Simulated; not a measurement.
## Cu-Ru-Cu stack of (111) layers: lattice stability ahead of a resistivity run

Question: is the lattice of Cu-Ru-Cu stack of (111) layers stable, and if so, what are its coupling constant and resistivity?

Method: DFT PBEsol, scalar-relativistic, plane waves, PAW; PAW set soft_1.

This is a report of a sequence of runs, with most program output left out.

## Step 1: The structure

The cell holds 3 atoms: 2 Cu and 1 Ru. Its edges and angles: a = 2.673 Å, b = 2.673 Å, c = 15.365 Å, α = 90.0°, β = 90.0°, γ = 120.0°. Vacuum lies along c.

## Step 2: Relaxation

The structure is brought to rest under this functional.

input.yaml

```yaml
crystal:
  lattice:
    - [2.67272, 0.0, 0.0]
    - [-1.33636, 2.31465, 0.0]
    - [0.0, 0.0, 15.36454]
  atoms:
    - { symbol: Cu, position: [0.0, 0.0, 0.35796713] }
    - { symbol: Ru, position: [0.33333333, 0.66666667, 0.5] }
    - { symbol: Cu, position: [0.66666667, 0.33333333, 0.64203287] }
  periodic: [true, true, false]
kpoints:
  mp_grid: { grid: [12, 12, 1] }
hamiltonian:
  xc: pbesol
  pseudopotentials: { kind: paw, paw: { folder: soft_1 }, xc_functional: pbe }
scf:
  occupations: { method: gaussian, width: 0.1 }
output:
  forces: true
  stress: true
  eigenvalues: true
  write_density: true
  write_potential: true
  elf: true
  volumetric_format: npy
relax:
  adjacent_minimum: "off"
  f_tol: 0.005
  max_steps: 80
  cell: { stress_2d_tol: 0.02 }
```

Run with:

```
dft run input.yaml --threads 8 --pin off --max-ram 20480MiB --backend cpu --events-out ev --progress --plain --runs-dir out
```

Run time: 16 s. Hardware: 8 threads of Arm Neoverse V1, shared host; peak memory 0.73 GiB.

Step by step:

| step | energy less that of the first step (eV) | largest force component (eV/Å) | volume (Å³) |
| --- | --- | --- | --- |
| 1 | 0.0000 | 0.5907 | 201.24 |
| 2 | -0.2375 | 0.2216 | 186.70 |
| 3 | -0.2491 | 0.0616 | 184.99 |
| 4 | -0.2504 | 0.0063 | 184.11 |
| 5 | -0.2504 | 0.0004 | 184.18 |
| 6* | -0.2474 | 0.0003 | 184.18 |

Relaxation steps marked * repeat the geometry before them on a plane-wave basis chosen anew for their cell, so energy and pressure can jump there.

Forces are held to the 12 operations that the run works with; a distortion that breaks them can't arise in this run.

| cell as run | before | after | change |
| --- | --- | --- | --- |
| a (Å) | 2.673 | 2.557 | -4.3 % |
| b (Å) | 2.673 | 2.557 | -4.3 % |

The atoms that moved most (Å, along periodic axes as changes of fractional coordinates times the final cell, across vacuum about the mean position):

| atom | dx | dy | dz | length |
| --- | --- | --- | --- | --- |
| Cu3 | 0.000 | 0.000 | -0.026 | 0.026 |
| Cu1 | 0.000 | 0.000 | 0.026 | 0.026 |

The relaxed structure:

```cif
data_structure
_symmetry_space_group_name_H-M 'P 1'
_symmetry_Int_Tables_number 1
_cell_length_a 2.5569
_cell_length_b 2.5569
_cell_length_c 32.5291
_cell_angle_alpha 90.000
_cell_angle_beta 90.000
_cell_angle_gamma 120.000
_cell_volume 184.18
loop_
_atom_site_label
_atom_site_type_symbol
_atom_site_fract_x
_atom_site_fract_y
_atom_site_fract_z
_atom_site_occupancy
Cu1 Cu 0.00000 0.00000 0.16989 1
Ru2 Ru 0.33333 0.66667 0.23617 1
Cu3 Cu 0.66667 0.33333 0.30244 1
```

This step gave:

```
metallic on mesh  : yes
gap on the k-mesh : 0 eV
```

Electrostatic potential energy in the ca plane at fractional y = 0.000, with atoms of Cu within 0.2 Å of it. With pseudopotentials it is smooth inside the atoms' cores, unlike the true potential.

Ten even steps from '0' (-48 eV) to '9' (0 eV), each cell a mean:
```
99999999999984000488888999999999999999999999
99999999999996202688767899888999999999999999
99999999999998767887425788657899999999999999
99999999999999888986203787535899999999999999
99999999999999878887314788546899999999999999
99999999999997424788656888778999999999999999
99999999999984000588878899889999999999999999
99999999999983000389888999999999999999999999
```
Columns run along c (16.0 Å, from fractional 0.00 to 0.49 of the cell; values clipped at the 3rd and 97th percentile), rows up along a (2.6 Å). Atoms in or near the plane, at fractional coordinates: Cu at (0.17, 0.00).

Valence density in the ca plane at fractional y = 0.000, with atoms of Cu within 0.2 Å of it. It is the smooth field of the valence electrons, not physical close to the nuclei.

Ten steps, logarithmic in the rise over the least value, from '0' (0 e/Å³) to '9' (61 e/Å³), each cell a mean:
```
00000000000002686210111000000000000000000000
00000000000001353101111000010000000000000000
00000000000000111001222100111000000000000000
00000000000000000001232101121000000000000000
00000000000000010001232101121000000000000000
00000000000001232101121100110000000000000000
00000000000002575200111000000000000000000000
00000000000003797310110000000000000000000000
```
Columns run along c (16.0 Å, from fractional 0.00 to 0.49 of the cell), rows up along a (2.6 Å). Atoms in or near the plane, at fractional coordinates: Cu at (0.17, 0.00).

ELF in the ca plane at fractional y = 0.000, with atoms of Cu within 0.2 Å of it. It is the smooth field of the valence electrons, not physical close to the nuclei.

Ten even steps from '0' (0.00) to '9' (0.75), each cell a mean:
```
00000000001112363223333332233332100000000000
00000000001122222233343332222222100000000000
00000000001222222233454332222222100000000000
00000000001233322323565332222222100000000000
00000000001222222333564332222222100000000000
00000000001222222233343332222222100000000000
00000000001112242233333332223332100000000000
00000000001112494224444332334432100000000000
```
Columns run along c (16.0 Å, from fractional 0.00 to 0.49 of the cell), rows up along a (2.6 Å). Atoms in or near the plane, at fractional coordinates: Cu at (0.17, 0.00).

The relaxation ends with a largest force component of 2.9e-4 eV/Å.

## Step 3: Tight relaxation

Residual forces and stress shift phonon frequencies, so the cell is relaxed again, with tight thresholds and the mesh and smearing of this input.

input.yaml

```yaml
crystal:
  lattice:
    - [2.5569390839, 0.0, 0.0]
    - [-1.2784695419, 2.2143742026, 0.0]
    - [0.0, 0.0, 32.5290788497]
  atoms:
    - { symbol: Cu, position: [0.0, 0.0, 0.1698916049] }
    - { symbol: Ru, position: [0.3333333333, 0.6666666667, 0.2361662325] }
    - { symbol: Cu, position: [0.6666666667, 0.3333333333, 0.3024408602] }
  periodic: [true, true, false]
kpoints:
  mp_grid: { grid: [12, 12, 1] }
hamiltonian:
  xc: pbesol
  pseudopotentials: { kind: paw, paw: { folder: soft_1 }, xc_functional: pbe }
scf:
  occupations: { method: methfessel_paxton, width: 0.2 }
output:
  forces: true
  stress: true
  eigenvalues: true
relax:
  adjacent_minimum: "off"
  f_tol: 0.001
  max_steps: 60
  cell: { stress_2d_tol: 0.002 }
```

Run time: 9.4 s. Hardware: 8 threads; peak memory 0.72 GiB.

Little changed from the start: no atom moved by 0.005 Å and no cell edge by 0.1 %.

## Step 4: Phonons by linear response: q 2×2×1, k 8×8×1

Couplings are defined for a stable lattice alone, so phonons come first.

input.yaml

```yaml
crystal:
  lattice:
    - [2.5571890701, 0.0, 0.0]
    - [-1.278594535, 2.214590697, 0.0]
    - [0.0, 0.0, 32.5290788497]
  atoms:
    - { symbol: Cu, position: [0.0, 0.0, 0.1699285736] }
    - { symbol: Ru, position: [0.3333333333, 0.6666666667, 0.2361662325] }
    - { symbol: Cu, position: [0.6666666667, 0.3333333333, 0.3024038915] }
  periodic: [true, true, false]
kpoints:
  mp_grid: { grid: [8, 8, 1] }
hamiltonian:
  xc: pbesol
  pseudopotentials: { kind: paw, paw: { folder: soft_1 }, xc_functional: pbe }
scf:
  occupations: { method: methfessel_paxton, width: 0.2 }
output:
  eigenvalues: true
phonons:
  method: dfpt
  qmesh: [2, 2, 1]
  temperatures: { t_max: 1000, t_step: 50 }
  qpath:
    path:
      - [0.0, 0.0, 0.0]
      - [0.5, 0.0, 0.0]
      - [0.33333333, 0.33333333, 0.0]
      - [0.0, 0.0, 0.0]
    npoints: 10
```

The job ended after 44 s (8 threads; peak memory 1.1 GiB; 5.1 min of CPU time).

Numbers from this step:

* share of imaginary modes in the plain interpolation between solved wavevectors: 0.2358
* highest frequency, solved or plainly interpolated: 212.6 cm⁻¹

Solved on the 2×2×1 mesh alone; all other wavevectors are interpolated. The phonon branches at the labelled points (cm⁻¹):

| point | branch 1 | branch 2 | branch 3 | branch 4 | branch 5 | branch 6 | branch 7 | branch 8 | branch 9 |
| --- | --- | --- | --- | --- | --- | --- | --- | --- | --- |
| Γ | 0 | 0 | 0 | 77 | 77 | 112 | 112 | 154 | 213 |
| halfway | -92 | 24 | 36 | 112 | 133 | 153 | 157 | 174 | 188 |
| M | -139 | -17 | 14 | 141 | 153 | 162 | 176 | 209 | 209 |
| halfway | -129 | -57 | -45 | 157 | 158 | 173 | 177 | 204 | 204 |
| K | -100 | -100 | -70 | 169 | 169 | 187 | 189 | 192 | 192 |
| halfway | -95 | -60 | 62 | 126 | 133 | 166 | 169 | 174 | 184 |
| Γ | 0 | 0 | 0 | 77 | 77 | 112 | 112 | 154 | 213 |

Lowest modes at the softest wavevector of the mesh. Modes at q = (0.500, 0.000, 0.000), with each element's share of the kinetic energy (negative means imaginary):

| mode | frequency (cm⁻¹) | Cu % | Ru % |
| --- | --- | --- | --- |
| 1 | -138.9 | 19 | 81 |
| 2 | -16.9 | 18 | 82 |
| 3 | 13.9 | 6 | 94 |
| 4 | 141.4 | 100 | 0 |
| 5 | 153.1 | 82 | 18 |
| 6 | 162.5 | 100 | 0 |

Displacements in mode 1 (-138.9 cm⁻¹), the largest set to 1, in the home cell:
```
Cu1 -0.01  0.00  0.53
Ru2  1.00  0.58  0.43
Cu3 -0.01  0.00  0.53
```

Displacements in mode 6 (162.5 cm⁻¹), the largest set to 1, in the home cell:
```
Cu1  0.00  0.00  1.00
Ru2  0.00  0.00  0.00
Cu3  0.00  0.00 -1.00
```

Among the solved wavevectors the lowest mode, translations apart, is -139 cm⁻¹, imaginary.

## Step 5: Phonons: q 3×3×1, k 9×9×1

An imaginary mode on so few k-points may come from the sampling, so the phonons are repeated with another q and k mesh.

Changes to input.yaml since step 4:

```diff
@@ -11,3 +11,3 @@
 kpoints:
-  mp_grid: { grid: [8, 8, 1] }
+  mp_grid: { grid: [9, 9, 1] }
 hamiltonian:
@@ -21,3 +21,3 @@
   method: dfpt
-  qmesh: [2, 2, 1]
+  qmesh: [3, 3, 1]
   temperatures: { t_max: 1000, t_step: 50 }
```

Run time: 91 s. Hardware: 8 threads; peak memory 1.3 GiB.

Numbers from this step:

- share of imaginary modes in the plain interpolation between solved wavevectors: 0.0227
- highest frequency, solved or plainly interpolated: 303 cm⁻¹

Solved on the 3×3×1 mesh alone; all other wavevectors are interpolated. Phonon branches along the path, in cm⁻¹:

| point | branch 1 | branch 2 | branch 3 | branch 4 | branch 5 | branch 6 | branch 7 | branch 8 | branch 9 |
| --- | --- | --- | --- | --- | --- | --- | --- | --- | --- |
| Γ | 0 | 0 | 0 | 77 | 77 | 106 | 106 | 158 | 214 |
| halfway | -8 | 88 | 114 | 132 | 141 | 149 | 163 | 190 | 227 |
| M | 43 | 120 | 139 | 148 | 163 | 170 | 208 | 212 | 303 |
| halfway | 80 | 142 | 148 | 158 | 161 | 196 | 206 | 210 | 292 |
| K | 105 | 152 | 152 | 178 | 182 | 182 | 194 | 260 | 260 |
| halfway | 26 | 116 | 122 | 139 | 141 | 166 | 169 | 192 | 240 |
| Γ | 0 | 0 | 0 | 77 | 77 | 106 | 106 | 158 | 214 |

Lowest modes at the softest wavevector of the mesh. Modes at q = (0.333, -0.333, 0.000), with each element's share of the kinetic energy:

| mode | frequency (cm⁻¹) | Cu % | Ru % |
| --- | --- | --- | --- |
| 1 | 20.2 | 21 | 79 |
| 2 | 106.0 | 65 | 35 |
| 3 | 127.2 | 100 | 0 |
| 4 | 141.9 | 90 | 10 |
| 5 | 155.8 | 35 | 65 |
| 6 | 159.6 | 97 | 3 |

Displacements in mode 1 (20.2 cm⁻¹), the largest set to 1, in the home cell (x, y, z of the real part, then of the imaginary part):
```
Cu1 -0.19  0.11  0.36  0.10 -0.06  0.13
Ru2 -0.08  0.04  1.00  0.00  0.00  0.04
Cu3  0.20 -0.11 -0.10 -0.10  0.06  0.37
```

Displacements in mode 2 (106.0 cm⁻¹), the largest set to 1, in the home cell (x, y, z of the real part, then of the imaginary part):
```
Cu1  0.56  0.97  0.00  0.13  0.23  0.00
Ru2  0.44  0.76  0.00  0.17  0.29  0.00
Cu3 -0.49 -0.85  0.00  0.30  0.52  0.00
```

The modes has structure finer than the step of the table below, so its rows give means over 10 cm⁻¹, whole bins alone (the curve runs from -23.9 to 321 cm⁻¹). Peaks (cm⁻¹: height): Cu 145.4: 0.0977, 160.6: 0.0831, 191.0: 0.0627; Ru -10.9: 0.0156, 39.1: 0.0125, 84.6: 0.0117, 145.4: 0.0148, 171.5: 0.0130, 193.2: 0.0187, 277.9: 0.0197.

Phonopy on the run's constants, 21x21x1 mesh, Gaussian sigma 2.5 cm⁻¹. Table of modes by wavenumber; means over each step; values in 1/cm⁻¹/cell:

| wavenumber (cm⁻¹) | Cu | Ru |
| --- | --- | --- |
| -10 | 0.00753 | 0.00985 |
| 0 | 0.00111 | 0.00175 |
| 10 | 0.00200 | 0.00473 |
| 20 | 0.00239 | 0.00599 |
| 30 | 0.00267 | 0.00682 |
| 40 | 0.00361 | 0.0109 |
| 50 | 0.00351 | 0.00907 |
| 60 | 0.00350 | 0.00827 |
| 70 | 0.00513 | 0.00882 |
| 80 | 0.0100 | 0.00711 |
| 90 | 0.0126 | 0.00720 |
| 100 | 0.0159 | 0.00774 |
| 110 | 0.0243 | 0.00786 |
| 120 | 0.0339 | 0.0102 |
| 130 | 0.0429 | 0.00971 |
| 140 | 0.0724 | 0.0114 |
| 150 | 0.0853 | 0.0134 |
| 160 | 0.0695 | 0.00965 |
| 170 | 0.0323 | 0.0118 |
| 180 | 0.0220 | 0.0100 |
| 190 | 0.0502 | 0.0151 |
| 200 | 0.0522 | 0.0146 |
| 210 | 0.0335 | 0.0117 |
| 220 | 0.00276 | 0.00718 |
| 230 | 0.00129 | 0.00657 |
| 240 | 8.8e-4 | 0.00602 |
| 250 | 6.7e-4 | 0.00531 |
| 260 | 7.2e-4 | 0.00680 |
| 270 | 0.00108 | 0.0120 |
| 280 | 0.00143 | 0.0177 |
| 290 | 9.9e-4 | 0.0136 |
| 300 | 6.2e-4 | 0.00929 |
| 310 | 3.0e-5 | 4.8e-4 |

No LO-TO term; unit eigenvectors of the mass-weighted matrix. The modes at Γ (shares of kinetic energy by element, %):

| mode | frequency (cm⁻¹) | symmetry | Cu % | Ru % |
| --- | --- | --- | --- | --- |
| 1 | 0.0 | unnamed | 56 | 44 |
| 2 | 0.0 | unnamed | 56 | 44 |
| 3 | 0.0 | unnamed | 56 | 44 |
| 4 | 77.2 | Eg | 100 | 0 |
| 5 | 77.2 | Eg | 100 | 0 |
| 6 | 106.3 | Eu | 44 | 56 |
| 7 | 106.3 | Eu | 44 | 56 |
| 8 | 158.0 | A1g | 100 | 0 |
| 9 | 213.9 | A2u | 44 | 56 |

Displacements in mode 5 (77.2 cm⁻¹), the largest set to 1:
```
Cu1 -1.00  0.00  0.00
Ru2  0.00  0.00  0.00
Cu3  1.00  0.00  0.00
```

Displacements in mode 7 (106.3 cm⁻¹), the largest set to 1:
```
Cu1 -0.32 -0.80  0.00
Ru2  0.41  1.00  0.00
Cu3 -0.32 -0.80  0.00
```

Among the solved wavevectors the lowest mode, translations apart, is 20.2 cm⁻¹, so these are real on this k mesh. This mesh lacks the wavevector at which the coarser one was unstable.

## Step 6: Outcome

```
phonon run of the rows without a label of their own : PBEsol, q 3×3×1, k 9×9×1
softest mode on the q mesh                          : 20.2 cm⁻¹ at q = (0.333, -0.333, 0)
highest frequency, solved or plainly interpolated   : 303 cm⁻¹
```

What this shows: The solved wavevectors are stable, but 2.3 % of the interpolated modes are imaginary, so no scattering result was obtained. The two phonon runs disagree on stability; they sample different wavevectors on different k meshes. The PAW files were made for PBE; under other functionals the run regenerates their frozen core. The structure was built by hand as an ordered model, and its stability against other phases was not tested.

[Logs are printed without paths, hosts, clocks, repeated set-up lines and the standing remarks that a program may print on its own settings, such as how far it seeks lower states.]

[Hosts, paths, dates, database ids (printed as entryN), source tags and the programs' standing remarks are cut or masked in the printed files.]
